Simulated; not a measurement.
# Calculated records

```xyz
7
Lattice="5.580 0.000 0.000 0.000 3.946 0.000 0.000 0.000 29.837" Properties=species:S:1:pos:R:3 subject="Work function of Ca(110): what the settings cost and change" method="plane-wave DFT, PBE, built-in PAW (and 7 further levels or steps)" program="unnamed code" settings_of_one_run="metal Ca, face 110, setting PBE, built-in PAW (420 eV)" cost="10 runs, 45 min in all on 2 threads of Arm Neoverse N1, shared host (the runs of this entry)" notes="The program’s warnings: xc potential rough in thin density. The ladder’s slabs use the tabulated experimental lattice constant (two decimals; a low-temperature value for the alkali metals)." work_function_pbe_dft_paw_420_ev="2.800 eV" work_function_lda_dft_paw_420_ev="2.919 eV" work_function_rpbe_dft_paw_420_ev="2.726 eV" work_function_r2scan_dft_paw_500_ev="2.830 eV" work_function_pbe_all_layers_relaxed="2.804 eV"
Ca    0.000    0.000    9.000
Ca    2.790    1.973   10.973
Ca    0.000    0.000   12.946
Ca    2.790    1.973   14.918
Ca    0.000    0.000   16.891
Ca    2.790    1.973   18.864
Ca    0.000    0.000   20.837
```

[Logs are printed without paths, hosts, clocks, repeated set-up lines and the standing remarks that a program may print on its own settings, such as how far it seeks lower states.]

[Hosts, paths, dates, database ids (printed as entryN), source tags and the programs' standing remarks are cut or masked in the printed files.]

[Maps of the electrostatic potential energy from the program leave out the sawtooth potential of an applied field or a dipole correction, so their vacuum need not be flat; planar profiles and work functions include it.]
